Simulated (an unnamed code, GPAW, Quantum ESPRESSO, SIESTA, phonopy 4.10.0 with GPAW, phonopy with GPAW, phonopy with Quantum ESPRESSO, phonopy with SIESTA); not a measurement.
# ScSi3 (Fm-3m): modes at Γ in several programs, part 2 of 3

Aim: the zone-centre modes of ScSi3 (Fm-3m) from the forces on displaced atoms, in more than one program.

unnamed code; DFT LDA, scalar-relativistic, plane waves, PAW (first level; the others are named where they enter).

So far, highest optical zone-centre mode (no LO-TO term) (cm⁻¹): step 5 (linear response in the unnamed code) 209.

The structure was built from a prototype and need not be the compound's stable phase.

**7. Force constants by phonopy, GPAW LDA**

Level of this step: DFT LDA, scalar-relativistic, plane waves, GPAW PAW setups (phonopy 4.10.0 with GPAW).

Forces over shifts give the constants, symmetry fills in the rest, and the drift of the forces is removed so that the acoustic modes vanish at Γ.

Input file phonons.py:

```python
import numpy as np
import phonopy

ph = phonopy.load('phonopy_disp.yaml', produce_fc=False, is_nac=False)
f = np.load('forces.npy')
ph.forces = f - f.mean(axis=1, keepdims=True)
ph.produce_force_constants()
ph.symmetrize_force_constants()
ph.run_qpoints([[0, 0, 0]])
print('THz', np.round(ph.qpoints.frequencies[0], 3))
ph.set_irreps([0, 0, 0], degeneracy_tolerance=0.05)
ph.show_irreps()
```

The run is started by

```bash
$ python phonons.py
```

What it wrote:

```text
THz [-0.     0.     0.     0.682  0.682  0.682  4.016  4.016  4.016  6.279
  6.279  6.279]

-------------------------------
  Irreducible representations
-------------------------------
q-point: [0. 0. 0.]
Point group: m-3m
Point group at q-point: m-3m

Original rotation matrices:

     1         2         3         4         5         6
 --------  --------  --------  --------  --------  --------
  1  0  0  -1  0  0   1  1  1  -1 -1 -1   0  1  0   0 -1  0
  0  1  0   0 -1  0   0  0 -1   0  0  1   1  0  0  -1  0  0
  0  0  1   0  0 -1  -1  0  0   1  0  0  -1 -1 -1   1  1  1

     7         8         9        10        11        12
 --------  --------  --------  --------  --------  --------
  0  0 -1   0  0  1   0  0  1   0  0 -1  -1  0  0   1  0  0
  1  1  1  -1 -1 -1  -1 -1 -1   1  1  1   0 -1  0   0  1  0
  0 -1  0   0  1  0   1  0  0  -1  0  0   1  1  1  -1 -1 -1

    13        14        15        16        17        18
 --------  --------  --------  --------  --------  --------
 -1 -1 -1   1  1  1   0 -1  0   0  1  0   0  0  1   0  0 -1
  0  0  1   0  0 -1  -1  0  0   1  0  0   0  1  0   0 -1  0
  0  1  0   0 -1  0   0  0 -1   0  0  1  -1 -1 -1   1  1  1

    19        20        21        22        23        24
 --------  --------  --------  --------  --------  --------
 -1  0  0   1  0  0  -1 -1 -1   1  1  1   0 -1  0   0  1  0
  0  0 -1   0  0  1   1  0  0  -1  0  0   1  1  1  -1 -1 -1
  0 -1  0   0  1  0   0  0  1   0  0 -1  -1  0  0   1  0  0

    25        26        27        28        29        30
 --------  --------  --------  --------  --------  --------
  1  0  0  -1  0  0   1  1  1  -1 -1 -1   0  1  0   0 -1  0
 -1 -1 -1   1  1  1   0 -1  0   0  1  0   0  0  1   0  0 -1
  0  1  0   0 -1  0   0  0 -1   0  0  1   1  0  0  -1  0  0

    31        32        33        34        35        36
 --------  --------  --------  --------  --------  --------
  0  0 -1   0  0  1  -1 -1 -1   1  1  1   0 -1  0   0  1  0
[...]
37        38        39        40        41        42
 --------  --------  --------  --------  --------  --------
[...]
43        44        45        46        47        48
 --------  --------  --------  --------  --------  --------
[...]
Transformation matrix:

-0.500  0.000 -0.500
 0.000  0.500  0.500
 0.500  0.500  0.000

Rotation matrices after transformation matrix:

     E         i        C4        S4       C4^2       sgh
 --------  --------  --------  --------  --------  --------
[...]
C4        S4       C4^2       sgh       C2        sgd
 --------  --------  --------  --------  --------  --------
[...]
C4^2       sgh       C2        sgd       C3        S6
 --------  --------  --------  --------  --------  --------
[...]
C2        sgd       C3        S6        C4        S4
 --------  --------  --------  --------  --------  --------
[...]
C3        S6        C2        sgd       C3        S6
 --------  --------  --------  --------  --------  --------
[...]
C4        S4        C3        S6        C4        S4
 --------  --------  --------  --------  --------  --------
[...]
0  1  0   0 -1  0   0  0  1   0  0 -1   0  0  1   0  0 -1
  1  0  0  -1  0  0   1  0  0  -1  0  0   0 -1  0   0  1  0

    C3        S6        C2        sgd       C3        S6
 --------  --------  --------  --------  --------  --------
  0 -1  0   0  1  0  -1  0  0   1  0  0   0 -1  0   0  1  0
  0  0  1   0  0 -1   0  0  1   0  0 -1   0  0 -1   0  0  1
 -1  0  0   1  0  0   0  1  0   0 -1  0   1  0  0  -1  0  0

    C2        sgd       C3        S6        C4        S4
 --------  --------  --------  --------  --------  --------
 -1  0  0   1  0  0   0  1  0   0 -1  0   1  0  0  -1  0  0
  0  0 -1   0  0  1   0  0 -1   0  0  1   0  0 -1   0  0  1
  0 -1  0   0  1  0  -1  0  0   1  0  0   0  1  0   0 -1  0

Character table:

  1 (  -0.000): T1u
    ( 3,   0.0) ( 3, 180.0) ( 1,   0.0) ( 1, 180.0) ( 1, 180.0) ( 1,   0.0)
    ( 1,   0.0) ( 1, 180.0) ( 1, 180.0) ( 1,   0.0) ( 1, 180.0) ( 1,   0.0)
    ( 1, 180.0) ( 1,   0.0) ( 1, 180.0) ( 1,   0.0) ( 0,   0.0) ( 0,   0.0)
    ( 1, 180.0) ( 1,   0.0) ( 0,   0.0) ( 0,   0.0) ( 1,   0.0) ( 1, 180.0)
    ( 0,   0.0) ( 0,   0.0) ( 1, 180.0) ( 1,   0.0) ( 0,   0.0) ( 0,   0.0)
    ( 1,   0.0) ( 1, 180.0) ( 0,   0.0) ( 0,   0.0) ( 1,   0.0) ( 1, 180.0)
    ( 0,   0.0) ( 0,   0.0) ( 1, 180.0) ( 1,   0.0) ( 0,   0.0) ( 0,   0.0)
    ( 1, 180.0) ( 1,   0.0) ( 0,   0.0) ( 0,   0.0) ( 1,   0.0) ( 1, 180.0)

  4 (   0.682): T1u
    ( 3,   0.0) ( 3, 180.0) ( 1,   0.0) ( 1, 180.0) ( 1, 180.0) ( 1,   0.0)
    ( 1,   0.0) ( 1, 180.0) ( 1, 180.0) ( 1,   0.0) ( 1, 180.0) ( 1,   0.0)
    ( 1, 180.0) ( 1,   0.0) ( 1, 180.0) ( 1,   0.0) ( 0,   0.0) ( 0,   0.0)
    ( 1, 180.0) ( 1,   0.0) ( 0,   0.0) ( 0,   0.0) ( 1,   0.0) ( 1, 180.0)
    ( 0,   0.0) ( 0,   0.0) ( 1, 180.0) ( 1,   0.0) ( 0,   0.0) ( 0,   0.0)
    ( 1,   0.0) ( 1, 180.0) ( 0,   0.0) ( 0,   0.0) ( 1,   0.0) ( 1, 180.0)
    ( 0,   0.0) ( 0,   0.0) ( 1, 180.0) ( 1,   0.0) ( 0,   0.0) ( 0,   0.0)
    ( 1, 180.0) ( 1,   0.0) ( 0,   0.0) ( 0,   0.0) ( 1,   0.0) ( 1, 180.0)

  7 (   4.016): T2g
[...]
10 (   6.279): T1u
    ( 3,   0.0) ( 3, 180.0) ( 1,   0.0) ( 1, 180.0) ( 1, 180.0) ( 1,   0.0)
    ( 1,   0.0) ( 1, 180.0) ( 1, 180.0) ( 1,   0.0) ( 1, 180.0) ( 1,   0.0)
    ( 1, 180.0) ( 1,   0.0) ( 1, 180.0) ( 1,   0.0) ( 0,   0.0) ( 0,   0.0)
    ( 1, 180.0) ( 1,   0.0) ( 0,   0.0) ( 0,   0.0) ( 1,   0.0) ( 1, 180.0)
    ( 0,   0.0) ( 0,   0.0) ( 1, 180.0) ( 1,   0.0) ( 0,   0.0) ( 0,   0.0)
    ( 1,   0.0) ( 1, 180.0) ( 0,   0.0) ( 0,   0.0) ( 1,   0.0) ( 1, 180.0)
    ( 0,   0.0) ( 0,   0.0) ( 1, 180.0) ( 1,   0.0) ( 0,   0.0) ( 0,   0.0)
    ( 1, 180.0) ( 1,   0.0) ( 0,   0.0) ( 0,   0.0) ( 1,   0.0) ( 1, 180.0)
```

Numbers from this step:

* highest optical zone-centre mode (no LO-TO term): 209.4 cm⁻¹
* lowest optical zone-centre mode: 22.74 cm⁻¹

No LO-TO term; unit eigenvectors of the mass-weighted matrix. The modes at Γ (shares of kinetic energy by element, %):

```
mode  frequency (cm⁻¹)  symmetry  Sc %  Si %
   1               0.0       T1u    35    65
   2               0.0       T1u    35    65
   3               0.0       T1u    35    65
   4              22.7       T1u    13    87
   5              22.7       T1u    13    87
   6              22.7       T1u    13    87
   7             134.0       T2g     0   100
   8             134.0       T2g     0   100
   9             134.0       T2g     0   100
  10             209.5       T1u    52    48
  11             209.5       T1u    52    48
  12             209.5       T1u    52    48
```

Displacements in mode 4 (22.7 cm⁻¹), the largest set to 1:
```
Sc1  0.02  0.03 -0.33
Si2 -0.06 -0.08  1.00
Si3  0.01  0.02 -0.24
Si4  0.01  0.02 -0.24
```

Displacements in mode 10 (209.5 cm⁻¹), the largest set to 1:
```
Sc1  0.00 -0.01  1.00
Si2  0.00  0.00  0.12
Si3  0.00  0.01 -0.86
Si4  0.00  0.01 -0.86
```

The highest optical mode goes from 209.2 cm⁻¹ in the first level to 209.4 cm⁻¹ in the same cell.

**8. Side by side: unnamed-code LDA and GPAW LDA 500**

Both runs label their modes, so like is set beside like.

Numbers from this step:

```
root-mean-square difference : 16.23 cm⁻¹
largest difference          : 28 cm⁻¹
```

Optical modes, paired by symmetry label. Frequencies side by side, by row:

```
q (reciprocal lattice)  mode  unnamed LDA (cm⁻¹)  GPAW LDA 500 (cm⁻¹)
                 0 0 0     1               -5.3                 22.7
                 0 0 0     2               -5.3                 22.7
                 0 0 0     3               -5.3                 22.7
                 0 0 0     7              131.5                  134
                 0 0 0     8              131.5                  134
                 0 0 0     9              131.5                  134
                 0 0 0    10              209.2                209.5
                 0 0 0    11              209.2                209.5
                 0 0 0    12              209.2                209.5
```

The largest difference on the solved modes is 28.0 cm⁻¹, 13 % of the first level's highest frequency, on a mode that goes from 5i to 23 cm⁻¹.

**9. The level's own cell, Quantum ESPRESSO LDA**

A level has its own equilibrium cell, which is sought here; levels that aren't relaxed below take the first one's cell. Plane waves with GBRV ultrasoft potentials: the basis doesn't move with the atoms and converges with the cutoff.

This step: DFT LDA, plane waves, GBRV ultrasoft pseudopotentials (Quantum ESPRESSO 7.5).

Input file relax.py:

```python
import os
import numpy as np
from ase.io import read, write
from ase.calculators.espresso import Espresso, EspressoProfile
from ase.constraints import FixSymmetry
from ase.optimize import BFGS
from ase.filters import FrechetCellFilter

def calculator(label):
    return Espresso(profile=EspressoProfile(command='mpirun -n 2 pw.x -nk 2', pseudo_dir=os.path.abspath('pseudo')), directory=label,
                    pseudopotentials={'Sc': 'Sc.upf', 'Si': 'Si.upf'}, kpts=(10, 10, 10),
                    input_data=dict(ecutwfc=40.0, ecutrho=240.0, occupations='smearing', smearing='fd', degauss=0.00735, conv_thr=1e-10,
                                    mixing_beta=0.7, electron_maxstep=200, tprnfor=True, tstress=True))

atoms = read('POSCAR')
atoms.set_constraint(FixSymmetry(atoms, symprec=1e-3))
atoms.calc = calculator('relax')
opt = BFGS(FrechetCellFilter(atoms), trajectory='relax.traj')
if not opt.run(fmax=0.002, steps=80):
    raise RuntimeError('relaxation not converged')
print('cell', atoms.cell.cellpar().round(4), 'volume per atom', round(atoms.get_volume() / len(atoms), 4))
```

Input file POSCAR:

```
Sc Si
 1.0000000000000000
    -3.1784374994489659   -0.0000000000000000    3.1784374994489659
     0.0000000000000000    3.1784374994489659    3.1784374994489659
    -3.1784374994489659    3.1784374994489659   -0.0000000000000000
 Sc  Si 
   1   3
Direct
  0.0000000000000000  0.0000000000000000 -0.0000000000000000
  0.5000000000000000  0.5000000000000000  0.5000000000000000
  0.7500000000000000  0.7500000000000000  0.7500000000000000
  0.2500000000000000  0.2500000000000000  0.2500000000000000
```

The run is started by

```bash
$ python relax.py
```

What it wrote:

```text
[clock times left out]
Step          Energy          fmax
BFGS:    0    -1675.748415        0.004304
BFGS:    1    -1675.748416        0.003877
BFGS:    2    -1675.748425        0.000280
cell [ 4.4957  4.4957  4.4957 60.     60.     60.    ] volume per atom 16.0625
```

Little changed from the start: no atom moved by 0.005 Å and no cell edge by 0.1 %.

Its volume is that of the first level within 0.05 %.

**10. Forces on displaced atoms, Quantum ESPRESSO LDA (own cell)**

Input file forces.py:

```python
import os
import numpy as np
from ase.io import read, write
from ase.calculators.espresso import Espresso, EspressoProfile
from glob import glob

def calculator(label):
    return Espresso(profile=EspressoProfile(command='mpirun -n 2 pw.x -nk 2', pseudo_dir=os.path.abspath('pseudo')), directory=label,
                    pseudopotentials={'Sc': 'Sc.upf', 'Si': 'Si.upf'}, kpts=(10, 10, 10),
                    input_data=dict(ecutwfc=40.0, ecutrho=240.0, occupations='smearing', smearing='fd', degauss=0.00735, conv_thr=1e-10,
                                    mixing_beta=0.7, electron_maxstep=200, tprnfor=True, tstress=False))

forces = []
for name in sorted(glob('POSCAR-*')):
    atoms = read(name, format='vasp')
    atoms.calc = calculator(name.replace('POSCAR', 'disp'))
    forces.append(atoms.get_forces())
    print(name, 'energy', round(atoms.get_potential_energy(), 6), 'eV  largest force', round(float(abs(forces[-1]).max()), 5), 'eV/A', flush=True)
np.save('forces.npy', np.array(forces))
```

Input file POSCAR:

```
Sc Si
 1.0000000000000000
    -3.1789296999999967    0.0000000000000000    3.1789296999999976
     0.0000000000000000    3.1789296999999959    3.1789296999999976
    -3.1789296999999972    3.1789296999999954    0.0000000000000000
 Sc  Si 
   1   3
Direct
  0.0000000000000000  0.0000000000000000  0.0000000000000000
  0.4999999999999999  0.5000000000000000  0.5000000000000000
  0.7499999999999998  0.7500000000000001  0.7500000000000002
  0.2500000000000000  0.2500000000000000  0.2500000000000000
```

Input file displace.py:

```python
import phonopy
from phonopy.interface.calculator import read_crystal_structure, write_supercells_with_displacements

cell, info = read_crystal_structure('POSCAR', interface_mode='vasp')
ph = phonopy.Phonopy(cell, supercell_matrix=[1, 1, 1], primitive_matrix='P')
ph.generate_displacements(distance=0.02)
write_supercells_with_displacements('vasp', ph.supercell, ph.supercells_with_displacements)
ph.save('phonopy_disp.yaml')
print(len(ph.supercells_with_displacements), 'displaced supercells of', len(ph.supercell), 'atoms')
```

The run is started by

```bash
$ python displace.py
$ python forces.py
```

What it wrote:

```text
POSCAR-001 energy -1675.747646 eV  largest force 0.05348 eV/A
POSCAR-002 energy -1675.748428 eV  largest force 0.00365 eV/A
POSCAR-003 energy -1675.748014 eV  largest force 0.02855 eV/A
```

The largest force components lie between 0.0037 and 0.053 eV/Å; forces this small want a tight SCF.

[end of part 2 of 3]

[Host names and launcher messages were left out of these logs when they were recorded.]

[Logs are printed without paths, hosts, clocks, repeated set-up lines and the standing remarks that a program may print on its own settings, such as how far it seeks lower states.]

[Hosts, paths, dates, database ids (printed as entryN), source tags and the programs' standing remarks are cut or masked in the printed files.]
